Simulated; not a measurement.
# Calculated records

Some values are withheld and marked by numbers in brackets.

### Lattice dynamics of SrMgBeAs2 (built on the sites of a database entry of SrMg2As2)

It takes space group P3m1 (No. 156, trigonal). The conventional cell has a = 4.191 Å, b = 4.191 Å, c = 7.163 Å, α = 90.00°, β = 90.00°, γ = 120.00°. Sr has 6 As at 3.07 to 3.14 Å nearest. Nearest to Be lie 4 As at 2.47 to 2.55 Å. Nearest to Mg lie 4 As at 2.53 Å. As has 1 Mg at 2.53 Å and 3 Be at 2.55 Å and 3 Sr at 3.07 Å nearest. As has 1 Be at 2.47 Å and 3 Mg at 2.53 Å and 3 Sr at 3.14 Å nearest. Farther neighbours are not listed.

| Property | Result |
| --- | --- |
| method | DFT PBEsol, scalar-relativistic, plane waves, PAW |
| program | unnamed code |
| settings of one run | cutoff 420 eV, 6×6×4 k-mesh, 3×3×2 q-mesh, fixed occupations |
| cost | 4 runs, 4.9 min in all on 8 threads of Intel Xeon Platinum 8375C at 2.90GHz (Ice Lake), shared host (the runs of this entry) |
| notes | The structure was built from a prototype and need not be the compound’s stable phase. The program’s warnings: phonon interpolation lacks quadrupole term. The program warns that the interpolation holds no quadrupole term, so branches close to Γ can be off in this crystal. The starting cell was built on a prototype and not taken from a measurement, so the phase need not exist. With the field response the log warns that the k mesh is coarse for the force constants too, so the frequencies may not be converged. These are harmonic frequencies at zero temperature: anharmonic shifts, linewidths and thermal expansion are left out. |
| space group after relaxation (within 0.01 Å) | P3m1 |
| volume per atom | 21.8 Å³ |
| gap on the k-mesh | 0.985 eV |
| highest optical mode at the zone centre (no LO-TO term) | [1] |
| top of the zone-centre spectrum with the field | 396 cm⁻¹ |
| lowest optical zone-centre mode | 94.6 cm⁻¹ |
| mean high-frequency dielectric constant | 9.50 |
| mean static dielectric constant | 15.7 |
| largest Born charge (third of the trace) | -2.82 e |
| lowest mode on the q mesh (acoustic modes at Γ apart) | 53.0 cm⁻¹ |
| highest frequency on the path or at a solved wavevector | 396 cm⁻¹ |
| imaginary modes on the 3×3×2 q mesh | none |

Q: Give the missing entries.

[1] highest optical mode at the zone centre (no LO-TO term) (SrMgBeAs2 (built on the sites of a database entry of SrMg2As2)): 372 cm⁻¹. Without the field, the optical modes at Γ span 95 to 372 cm⁻¹.

[Hosts, paths, dates, database ids (printed as entryN), source tags and the programs' standing remarks are cut or masked in the printed files.]
